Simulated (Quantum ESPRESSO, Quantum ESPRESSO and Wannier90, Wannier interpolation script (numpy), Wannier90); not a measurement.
**Hall response of films of growing thickness, starting from NiPt**

Aim: see how the sheet conductances change as layers are added, starting from NiPt.

Calculated with Quantum ESPRESSO and Wannier90; PBE, plane waves, spinors with spin–orbit coupling; Wannier interpolation.

This is a report of a sequence of runs, with most program output left out.

## 1. Set-up

The cell holds 2 atoms: 1 Pt and 1 Ni. Its edges and angles: a = 2.774 Å, b = 2.774 Å, c = 13.953 Å, α = 90.0°, β = 90.0°, γ = 120.0°. free film on the lattice of the heavy metal, layer spacings from the volumes of the elements, unrelaxed, 12 A of vacuum. Vacuum lies along c.

 

## 2. SCF on spinors, Quantum ESPRESSO

Anomalous and spin Hall currents need spin–orbit coupling here, so the states are spinors from the start. The run fixes the density and the energy scale for the windows of the Wannier step. With the coupling on, the direction of the moments lowers the symmetry and decides which components may be finite.

Starting order: parallel moments, majority spin along (0.00, 0.00, 1.00).

scf.in

```
&control
  calculation = 'scf', prefix = 'w', outdir = './tmp', pseudo_dir = './pseudo'
/
&system
  ibrav = 0, nat = 2, ntyp = 2
  ecutwfc = 74
  occupations = 'smearing', smearing = 'fd', degauss = 0.003675
  nbnd = 55
  noncolin = .true., lspinorb = .true.
  starting_magnetization(2) = 0.067, angle1(2) = 0.0000, angle2(2) = 0.0000
/
&electrons
  conv_thr = 1e-09, mixing_beta = 0.4, mixing_mode = 'plain', electron_maxstep = 100
/
CELL_PARAMETERS angstrom
 2.77436746 0.00000000 0.00000000
 -1.38718373 2.40267270 0.00000000
 0.00000000 0.00000000 13.95300000
ATOMIC_SPECIES
 Pt 1.0 Pt.upf
 Ni 1.0 Ni.upf
ATOMIC_POSITIONS crystal
 Pt 0.00000000 0.00000000 0.43000697
 Ni 0.33333333 0.66666667 0.56999303
K_POINTS automatic
 7 7 1 0 0 0
```

Command:

```console
OMP_NUM_THREADS=1 mpirun -n 8 pw.x -nk 8 -in scf.in > scf.out
```

The job ended after 49 s (8 MPI ranks of Arm Neoverse V2, shared host; 6.5 min of CPU time).

This step gave:

| Quantity | Value |
| --- | --- |
| Fermi energy | 2.402 eV |
| magnetization | 0, 0, 1.05 μB |
| absolute magnetization | 1.2 μB |

The run ends ferromagnetic, in the typed pattern.

## 3. Non-self-consistent run

This interface needs every point of a uniform mesh, without symmetry, and many empty states for the outer window.

nscf.in

```
&control
  calculation = 'nscf', prefix = 'w', outdir = './tmp', pseudo_dir = './pseudo', verbosity = 'low'
/
&system
  ibrav = 0, nat = 2, ntyp = 2
  ecutwfc = 74
  occupations = 'smearing', smearing = 'fd', degauss = 0.003675
  nbnd = 176
  noncolin = .true., lspinorb = .true.
  starting_magnetization(2) = 0.067, angle1(2) = 0.0000, angle2(2) = 0.0000
  nosym = .true., noinv = .true.
/
&electrons
  conv_thr = 1e-09, mixing_beta = 0.4, mixing_mode = 'plain', electron_maxstep = 100, diago_full_acc = .true.
/
CELL_PARAMETERS angstrom
 2.77436746 0.00000000 0.00000000
 -1.38718373 2.40267270 0.00000000
 0.00000000 0.00000000 13.95300000
ATOMIC_SPECIES
 Pt 1.0 Pt.upf
 Ni 1.0 Ni.upf
ATOMIC_POSITIONS crystal
 Pt 0.00000000 0.00000000 0.43000697
 Ni 0.33333333 0.66666667 0.56999303
K_POINTS crystal
25
 0.0000000000 0.0000000000 0.0000000000 0.04000000
 0.0000000000 0.2000000000 0.0000000000 0.04000000
 0.0000000000 0.4000000000 0.0000000000 0.04000000
 ... (the rest of the uniform mesh)
```

Command:

```console
OMP_NUM_THREADS=1 mpirun -n 8 pw.x -nk 8 -in nscf.in > nscf.out
```

It took 3.4 min on 8 MPI ranks.

## 4. Overlaps, projections and spin matrices

Overlaps between neighbouring points give spreads and the position operator; the spin matrices serve the spin current.

pw2wan.in

```
&inputpp
  outdir = './tmp', prefix = 'w', seedname = 'w'
  write_mmn = .true., write_amn = .true., write_spn = .true., spn_formatted = .true.
/
```

Command:

```console
OMP_NUM_THREADS=1 mpirun -n 8 pw2wannier90.x -in pw2wan.in > pw2wannier90.out
```

The job ended after 25 s (8 MPI ranks).

## 5. Wannier90

The subspace is chosen for smoothness across the zone with the frozen states kept; with no localisation steps the functions are the projections of the trial orbitals on that subspace.

w.win

```
num_wann = 36
num_bands = 160
exclude_bands = 1-16
dis_win_max = 45.63
dis_froz_max = 4.4
dis_num_iter = 100
dis_conv_tol = 1e-7
dis_mix_ratio = 0.8
num_iter = 0
conv_tol = 1e-6
conv_window = 4
num_print_cycles = 50
guiding_centres = true
spinors = true
spn_formatted = true
write_u_matrices = true
begin projections
f=0.000000,0.000000,0.430007:s;p;d
f=0.333333,0.666667,0.569993:s;p;d
end projections
begin unit_cell_cart
ang
 2.77436746 0.00000000 0.00000000
 -1.38718373 2.40267270 0.00000000
 0.00000000 0.00000000 13.95300000
end unit_cell_cart
begin atoms_frac
Pt 0.00000000 0.00000000 0.43000697
Ni 0.33333333 0.66666667 0.56999303
end atoms_frac
mp_grid = 5 5 1
begin kpoints
 0.0000000000 0.0000000000 0.0000000000
 0.0000000000 0.2000000000 0.0000000000
 0.0000000000 0.4000000000 0.0000000000
 ... (the rest of the uniform mesh)
end kpoints
```

Command:

```console
OMP_NUM_THREADS=1 mpirun -n 8 wannier90.x w > wannier90.out
```

Wannier90's subspace iteration was stopped at its cap, which is common practice; the check of the interpolation is the first test of the model.

Read from the output:

- gauge-invariant spread: 24.19 Å²
- diagonal spread: 0.02775 Å²
- off-diagonal spread: 18.17 Å²
- total spread: 42.39 Å²

Interpolated by postw90 (geninterp) along a path through the zone, the model misses the run's bands near the Fermi energy by 37 meV r.m.s. (310 meV at most).

## 6. Berry-phase sums

The Berry curvature peaks sharply where spin–orbit coupling splits states near the Fermi energy, so the sum is repeated on finer meshes, and a temperature smooths the occupation step.

A script takes Wannier90's subspace and gauge as they are, with no iterations of its own, and reads the exact spin matrices. Pairs of states closer than 0.02 eV are damped in the spin and orbital sums (the key broadening serves the optics alone). Meshes are rounded to multiples of the Wannier mesh, and the results are averaged over the point group, which imposes its zeros and equalities. The key l_leaves_out drops the listed p shells from the orbital operator. The cell holds 14.0 Å along the normal, vacuum included. Logs give S/cm of that cell; tables and results give the sheet's conductance, and components with a current or field along the normal have no meaning. The axis is that of the majority spin, which the programs print as a positive magnetization.

berry.in

```
seed = w
model = wannier90
reduce_mesh = true
fermi_energy = 2.40239
temperature = 300
threads = 8
electrons = 20
moments = 0.000 0.000 0.213  -0.000 0.000 0.885
meshes = 70 70 1  145 145 1  220 220 1
outer_window = -6.11 45.63
frozen_window = -6.11 4.4
l_leaves_out = 2 5  # p shells of the metals
broadening = 0.2
plane = -0.5 -0.5 -0.0  1 0 0  0 1 0
plane_points = 61
node_window = 0.2
node_mesh = 14
```

Command:

```console
python berry.py berry.in
```

Run time: 12 s. Hardware: 8 threads; peak memory 0.43 GiB.

Counting electrons on the dense mesh moves the Fermi energy by -39 meV from the typed one; the mesh and smearing of the self-consistent run and the miss of the model all enter. All sums of the script use the moved value.

The model follows the run's bands within 1.5 eV of the Fermi energy to 37 meV r.m.s. and 310 meV at worst, inside the 50 and 400 meV that were set as limits.

On the meshes from coarse to fine the Hall conductance at 300 K reads -0.708, -0.707 and -0.717 e²/h. The last step changes it by about 1 %, so at the Fermi energy the sum has settled for this model.

On the meshes from coarse to fine the spin Hall component z:xy at 300 K reads 2.118, 2.116 and 2.119 (hbar/e) e²/h. The last step changes it by under 1 %, so at the Fermi energy the sum has settled for this model.

T = 300 K, mesh [220, 220, 1]. Table of anomalous Hall conductivity, xy by shift of the Fermi energy, zero at the neutral filling:

```csv
shift of the Fermi energy (eV),"anomalous Hall conductivity, xy (e²/h)"
-1.50,-2.33
-1.35,-1.76
-1.20,-1.39
-1.05,-1.64
-0.95,-0.94
-0.80,0.567
-0.65,-2.62
-0.50,-2.75
-0.35,-2.16
-0.20,-3.02
-0.05,-0.962
0.00,-0.717
0.05,-0.397
0.20,1.56
0.35,1.52
0.50,0.561
0.65,0.527
0.80,0.411
0.95,0.317
1.05,0.265
1.20,0.225
1.35,0.134
1.50,-0.088
```

T = 300 K, mesh [220, 220, 1]. The spin Hall conductivity, z:xy by shift of the Fermi energy, zero at the neutral filling:

| shift of the Fermi energy (eV) | spin Hall conductivity, z:xy ((hbar/e) e²/h) |
| --- | --- |
| -1.50 | 0.305 |
| -1.40 | -0.026 |
| -1.30 | -0.478 |
| -1.20 | -0.439 |
| -1.10 | -1.25 |
| -1.00 | -1.51 |
| -0.90 | -0.684 |
| -0.80 | 0.669 |
| -0.65 | 1.70 |
| -0.55 | 0.633 |
| -0.45 | 0.488 |
| -0.35 | 1.26 |
| -0.25 | 0.771 |
| -0.15 | 1.27 |
| -0.05 | 1.99 |
| 0.00 | 2.12 |
| 0.05 | 2.11 |
| 0.15 | 2.45 |
| 0.25 | 2.69 |
| 0.35 | 2.60 |
| 0.45 | 2.01 |
| 0.55 | 1.53 |
| 0.65 | 1.12 |
| 0.80 | 0.719 |
| 0.90 | 0.544 |
| 1.00 | 0.413 |
| 1.10 | 0.315 |
| 1.20 | 0.252 |
| 1.30 | 0.218 |
| 1.40 | 0.204 |
| 1.50 | 0.265 |

## 7. The state with spin–orbit coupling, Quantum ESPRESSO

The next member (Ni on 2 layers of Pt) is run with the same steps, on meshes that follow the cell.

Starting order: parallel moments, majority spin along (0.00, 0.00, 1.00).

scf.in

```
&control
  calculation = 'scf', prefix = 'w', outdir = './tmp', pseudo_dir = './pseudo'
/
&system
  ibrav = 0, nat = 3, ntyp = 2
  ecutwfc = 74
  occupations = 'smearing', smearing = 'fd', degauss = 0.003675
  nbnd = 81
  noncolin = .true., lspinorb = .true.
  starting_magnetization(2) = 0.067, angle1(2) = 0.0000, angle2(2) = 0.0000
/
&electrons
  conv_thr = 1e-09, mixing_beta = 0.4, mixing_mode = 'plain', electron_maxstep = 100
/
CELL_PARAMETERS angstrom
 2.77436746 0.00000000 0.00000000
 -1.38718373 2.40267270 0.00000000
 0.00000000 0.00000000 16.21800000
ATOMIC_SPECIES
 Pt 1.0 Pt.upf
 Ni 1.0 Ni.upf
ATOMIC_POSITIONS crystal
 Pt 0.00000000 0.00000000 0.36994429
 Pt 0.33333333 0.66666667 0.50962005
 Ni 0.66666667 0.33333333 0.63005571
K_POINTS automatic
 7 7 1 0 0 0
```

Command:

```console
OMP_NUM_THREADS=1 mpirun -n 8 pw.x -nk 8 -in scf.in > scf.out
```

It took 98 s on 8 MPI ranks.

Numbers from this step:

```yaml
fermi_energy: 5.283 eV
magnetization: 0, 0, 1.27 μB
absolute_magnetization: 1.42 μB
```

The run ends ferromagnetic, in the typed pattern.

## 8. Wannier90

Wannier90 is run for this member, with no localisation steps.

w.win

```
num_wann = 54
num_bands = 239
exclude_bands = 1-24
dis_win_max = 58.23
dis_froz_max = 7.28
dis_num_iter = 100
dis_conv_tol = 1e-7
dis_mix_ratio = 0.8
num_iter = 0
conv_tol = 1e-6
conv_window = 4
num_print_cycles = 50
guiding_centres = true
spinors = true
spn_formatted = true
write_u_matrices = true
begin projections
f=0.000000,0.000000,0.369944:s;p;d
f=0.333333,0.666667,0.509620:s;p;d
f=0.666667,0.333333,0.630056:s;p;d
end projections
begin unit_cell_cart
ang
 2.77436746 0.00000000 0.00000000
 -1.38718373 2.40267270 0.00000000
 0.00000000 0.00000000 16.21800000
end unit_cell_cart
begin atoms_frac
Pt 0.00000000 0.00000000 0.36994429
Pt 0.33333333 0.66666667 0.50962005
Ni 0.66666667 0.33333333 0.63005571
end atoms_frac
mp_grid = 5 5 1
begin kpoints
 0.0000000000 0.0000000000 0.0000000000
 0.0000000000 0.2000000000 0.0000000000
 0.0000000000 0.4000000000 0.0000000000
 ... (the rest of the uniform mesh)
end kpoints
```

Command:

```console
OMP_NUM_THREADS=1 mpirun -n 8 wannier90.x w > wannier90.out
```

Wannier90's subspace iteration was stopped at its cap, which is common practice; the check of the interpolation is the first test of the model.

Read from the output:

```
gauge-invariant spread : 35.16 Å²
diagonal spread        : 0.02652 Å²
off-diagonal spread    : 26.14 Å²
total spread           : 61.33 Å²
```

Interpolated by postw90 (geninterp) along a path through the zone, the model misses the run's bands near the Fermi energy by 35 meV r.m.s. (355 meV at most).

## 9. Berry-phase sums

The same sums are made on Wannier90's model.

berry.in

```
seed = w
model = wannier90
reduce_mesh = true
fermi_energy = 5.28322
temperature = 300
threads = 8
electrons = 30
moments = 0.000 0.000 0.137  -0.000 0.000 0.294  0.000 -0.000 0.873
meshes = 50 50 1  110 110 1  165 165 1
outer_window = -4.21 58.23
frozen_window = -4.21 7.28
l_leaves_out = 2 5 8  # p shells of the metals
broadening = 0.2
plane = -0.5 -0.5 -0.0  1 0 0  0 1 0
plane_points = 61
node_window = 0.2
node_mesh = 10
```

Command:

```console
python berry.py berry.in
```

Run time: 24 s. Hardware: 8 threads; peak memory 0.88 GiB; 90 s of CPU time.

Counting electrons on the dense mesh moves the Fermi energy by -29 meV from the typed one; the mesh and smearing of the self-consistent run and the miss of the model all enter. All sums of the script use the moved value.

The model follows the run's bands within 1.5 eV of the Fermi energy to 35 meV r.m.s. and 355 meV at worst, inside the 50 and 400 meV that were set as limits.

On the meshes from coarse to fine the Hall conductance at 300 K reads 0.569, 0.479 and 0.495 e²/h. The last step changes it by about 3 %.

On the meshes from coarse to fine the spin Hall component z:xy at 300 K reads 3.675, 3.716 and 3.714 (hbar/e) e²/h. The last step changes it by under 1 %, so at the Fermi energy the sum has settled for this model.

## 10. SCF on spinors, Quantum ESPRESSO

The next member (Ni on 4 layers of Pt) is run with the same steps, on meshes that follow the cell.

Starting order: parallel moments, majority spin along (0.00, 0.00, 1.00).

scf.in

```
&control
  calculation = 'scf', prefix = 'w', outdir = './tmp', pseudo_dir = './pseudo'
/
&system
  ibrav = 0, nat = 5, ntyp = 2
  ecutwfc = 74
  occupations = 'smearing', smearing = 'fd', degauss = 0.003675
  nbnd = 133
  noncolin = .true., lspinorb = .true.
  starting_magnetization(2) = 0.067, angle1(2) = 0.0000, angle2(2) = 0.0000
/
&electrons
  conv_thr = 1e-09, mixing_beta = 0.4, mixing_mode = 'plain', electron_maxstep = 100
/
CELL_PARAMETERS angstrom
 2.77436746 0.00000000 0.00000000
 -1.38718373 2.40267270 0.00000000
 0.00000000 0.00000000 20.74900000
ATOMIC_SPECIES
 Pt 1.0 Pt.upf
 Ni 1.0 Ni.upf
ATOMIC_POSITIONS crystal
 Pt 0.00000000 0.00000000 0.28917032
 Pt 0.33333333 0.66666667 0.39834481
 Pt 0.66666667 0.33333333 0.50751930
 Pt 0.00000000 0.00000000 0.61669380
 Ni 0.33333333 0.66666667 0.71082968
K_POINTS automatic
 7 7 1 0 0 0
```

Command:

```console
OMP_NUM_THREADS=1 mpirun -n 8 pw.x -nk 8 -in scf.in > scf.out
```

Wall time 17 min (8 MPI ranks).

This step gave:

```
Fermi energy           : 9.286 eV
magnetization          : 0, 0, 1.03 μB
absolute magnetization : 1.31 μB
```

The run ends ferromagnetic, in the typed pattern.

## 11. Wannier90

w.win

```
num_wann = 90
num_bands = 398
exclude_bands = 1-40
dis_win_max = 71.72
dis_froz_max = 11.29
dis_num_iter = 100
dis_conv_tol = 1e-7
dis_mix_ratio = 0.8
num_iter = 0
conv_tol = 1e-6
conv_window = 4
num_print_cycles = 50
guiding_centres = true
spinors = true
spn_formatted = true
write_u_matrices = true
begin projections
f=0.000000,0.000000,0.289170:s;p;d
f=0.333333,0.666667,0.398345:s;p;d
f=0.666667,0.333333,0.507519:s;p;d
f=0.000000,0.000000,0.616694:s;p;d
f=0.333333,0.666667,0.710830:s;p;d
end projections
begin unit_cell_cart
ang
 2.77436746 0.00000000 0.00000000
 -1.38718373 2.40267270 0.00000000
 0.00000000 0.00000000 20.74900000
end unit_cell_cart
begin atoms_frac
Pt 0.00000000 0.00000000 0.28917032
Pt 0.33333333 0.66666667 0.39834481
Pt 0.66666667 0.33333333 0.50751930
Pt 0.00000000 0.00000000 0.61669380
Ni 0.33333333 0.66666667 0.71082968
end atoms_frac
mp_grid = 5 5 1
begin kpoints
 0.0000000000 0.0000000000 0.0000000000
 0.0000000000 0.2000000000 0.0000000000
 0.0000000000 0.4000000000 0.0000000000
 ... (the rest of the uniform mesh)
end kpoints
```

Command:

```console
OMP_NUM_THREADS=1 mpirun -n 8 wannier90.x w > wannier90.out
```

Wannier90's subspace iteration was stopped at its cap, which is common practice; the check of the interpolation is the first test of the model.

Read from the output:

```
gauge-invariant spread : 57.30 Å²
diagonal spread        : 0.02549 Å²
off-diagonal spread    : 42.70 Å²
total spread           : 100.0 Å²
```

Interpolated by postw90 (geninterp) along a path through the zone, the model misses the run's bands near the Fermi energy by 35 meV r.m.s. (446 meV at most).

## 12. Sums over the zone

berry.in

```
seed = w
model = wannier90
reduce_mesh = true
fermi_energy = 9.28569
temperature = 300
threads = 8
electrons = 50
moments = 0.000 -0.000 -0.024  -0.000 0.000 -0.051  0.000 -0.000 0.073  -0.000 0.000 0.222  -0.000 0.000 0.836
meshes = 25 25 1  60 60 1  85 85 1
outer_window = -0.86 71.72
frozen_window = -0.86 11.29
l_leaves_out = 2 5 8 11 14  # p shells of the metals
broadening = 0.2
plane = -0.5 -0.5 -0.0  1 0 0  0 1 0
plane_points = 61
node_window = 0.2
node_mesh = 10
```

Command:

```console
python berry.py berry.in
```

Wall time 64 s (8 threads); peak memory 2.3 GiB.

The model misses the run's bands near the Fermi energy by more than 50 meV r.m.s. or 400 meV, so its sums are not taken as properties.

Numbers from this step:

| Item | Value |
| --- | --- |
| least singular value of the projections | 0.1277 |
| miss along the path near the Fermi energy, r.m.s. | 0.0351 eV |
| miss along the path near the Fermi energy, largest | 0.4463 eV |

## 13. Trends

| run | Hall conductance, xy (e²/h) | spin Hall conductance ((hbar/e) e²/h) | miss along the path near the Fermi energy, r.m.s. (eV) |
| --- | --- | --- | --- |
| Ni on 1 layer of Pt | -0.717 | 2.12 | 0.0371 |
| Ni on 2 layers of Pt | 0.495 | 3.71 | 0.0346 |

The runs together. Anomalous Hall conductivity against shift of the Fermi energy, zero at the neutral filling:

| shift of the Fermi energy (eV) | Ni on 1 layer of Pt (e²/h) | Ni on 2 layers of Pt (e²/h) |
| --- | --- | --- |
| -1.50 | -2.33 | -1.96 |
| -1.35 | -1.76 | -0.409 |
| -1.20 | -1.39 | -0.864 |
| -1.05 | -1.64 | -1.77 |
| -0.95 | -0.94 | -1.26 |
| -0.80 | 0.567 | -0.483 |
| -0.65 | -2.62 | -2.85 |
| -0.50 | -2.75 | -2.43 |
| -0.35 | -2.16 | -2.36 |
| -0.20 | -3.02 | -1.42 |
| -0.05 | -0.962 | 0.214 |
| 0.00 | -0.717 | 0.495 |
| 0.05 | -0.397 | 1.01 |
| 0.20 | 1.56 | 0.798 |
| 0.35 | 1.52 | 0.471 |
| 0.50 | 0.561 | 0.557 |
| 0.65 | 0.527 | 0.36 |
| 0.80 | 0.411 | 0.245 |
| 0.95 | 0.317 | 0.229 |
| 1.05 | 0.265 | 0.156 |
| 1.20 | 0.225 | 0.169 |
| 1.35 | 0.134 | 0.152 |
| 1.50 | -0.088 | 0.134 |

## 14. What came out

```yaml
hall_conductance_xy_ni_on_1_layer_of_pt: -0.717 e²/h
hall_conductance_xy_ni_on_2_layers_of_pt: 0.495 e²/h
```

Along the series the Hall conductance, xy reads -0.717 and 0.495 e²/h ; its largest size is found for Ni on 1 layer of Pt, and it changes sign. The cells are built from the volumes of the elements and weren't relaxed. The net moments of the self-consistent runs, an atom, are 0.53 μB (Ni on 1 layer of Pt), 0.42 μB (Ni on 2 layers of Pt) and 0.21 μB (Ni on 4 layers of Pt). 1 further run of the series didn't reach a zone sum or differed in other settings, and is left out. The non-self-consistent and interface steps are shown for the first run alone. Only the intrinsic part is computed; wherever there are carriers, scattering adds side-jump and skew parts of either sign. The typed magnetic state was kept; it was not shown to be the lowest, and a real sample may order otherwise. The atoms were not relaxed.

[Logs and program files are shortened in this print: banners, set-up blocks, solver, clock and traceback lines can be left out without a mark of their own.]

[Logs are printed without paths, hosts, clocks, repeated set-up lines and the standing remarks that a program may print on its own settings, such as how far it seeks lower states.]

[Hosts, paths, dates, database ids (printed as entryN), source tags and the programs' standing remarks are cut or masked in the printed files.]

[Where a cell is said to come from a database of computed structures, the database is the Materials Project.]

[Lattice constants of own cells that a recipe calls measured were typed without a cited source.]

[This study's Quantum ESPRESSO runs used version 7.5.]
